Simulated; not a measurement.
## 1T-PtSe2 bilayer, AA: gap against applied field, fitted and tested on a withheld row

System: 1T-PtSe2 bilayer, AA, 4 Se and 2 Pt in the cell. Cell as run: a = 3.735, b = 3.735, c = 25.581 Å, angles 90.0, 90.0, 120.0°, 6 atoms. From the study “1T-PtSe2 bilayer (AA) in a perpendicular field”.

Method: plane-wave DFT, PBE-D3(BJ), built-in PAW; response to a field along the normal, atoms held. The program's warnings: xc potential rough in thin density. Semilocal functionals give gaps that are too small, and excitons are not included. Spin-orbit coupling is left out, which matters for the bands of elements this heavy.

The smaller of the gaps on the path and on the k-mesh, counted as 0 under 0.03 eV.

Computed values, one withheld:

| applied field (V/Å) | gap (eV) |
| --- | --- |
| -0.4 | 0.2223 |
| -0.3 | 0.2228 |
| -0.2 | ? |
| -0.1 | 0.2234 |
| -0.05 | 0.2235 |
| 0 | 0.2235 |
| 0.05 | 0.2235 |
| 0.1 | 0.2234 |
| 0.2 | 0.2232 |
| 0.3 | 0.2228 |
| 0.4 | 0.2223 |

Q: Fit the rows given and predict the gap at applied field = -0.2 V/Å.

**Law.** A field shifts band edges to first order where they sit on different layers and to second order through mixing, so the gap is fitted as a parabola in the field. In symbols, E_g = c0 + c1 F + c2 F², with gap in eV.

**Fit.** Least squares on 10 rows gives c0 = 0.223496, c1 = 2.0123e-6 and c2 = -0.0075367.

| applied field (V/Å) | computed | fit | computed − fit |
| --- | --- | --- | --- |
| -0.4 | 0.2223 | 0.22229 | 0.00001 |
| -0.3 | 0.2228 | 0.22282 | -0.00002 |
| -0.1 | 0.2234 | 0.22342 | -0.00002 |
| -0.05 | 0.2235 | 0.22348 | 0.00002 |
| 0 | 0.2235 | 0.22350 | 0.00000 |
| 0.05 | 0.2235 | 0.22348 | 0.00002 |
| 0.1 | 0.2234 | 0.22342 | -0.00002 |
| 0.2 | 0.2232 | 0.22319 | 0.00001 |
| 0.3 | 0.2228 | 0.22282 | -0.00002 |
| 0.4 | 0.2223 | 0.22229 | 0.00001 |

The linear term is 2.0e-6 eV per V/Å and the quadratic one -0.00754 eV per (V/Å)².

**Prediction.** At applied field = -0.2 V/Å the law predicts 0.22319 eV. The computed value is 0.2232 eV, within one unit of its last digit of the prediction. The row lies between fitted rows, so this is an interpolation. The miss is of the size of the rounding of the printed values.

Wall times in the study that this comes from, which may hold more runs than are used here (PBE-D3(BJ), PtSe2, 6 atoms, k-mesh 12×12×1, cutoff 420 eV), all on 4 threads of Intel Xeon at 2.50GHz (Skylake/Cascade Lake), shared host:

| run | runs | wall time |
| --- | --- | --- |
| SCF, bands and DOS | 1 | 40 s |
| SCF and bands | 10 | 39 to 42 s each |

[Hosts, paths, dates, database ids (printed as entryN), source tags and the programs' standing remarks are cut or masked in the printed files.]

[Maps of the electrostatic potential energy from the program leave out the sawtooth potential of an applied field or a dipole correction, so their vacuum need not be flat; planar profiles and work functions include it.]
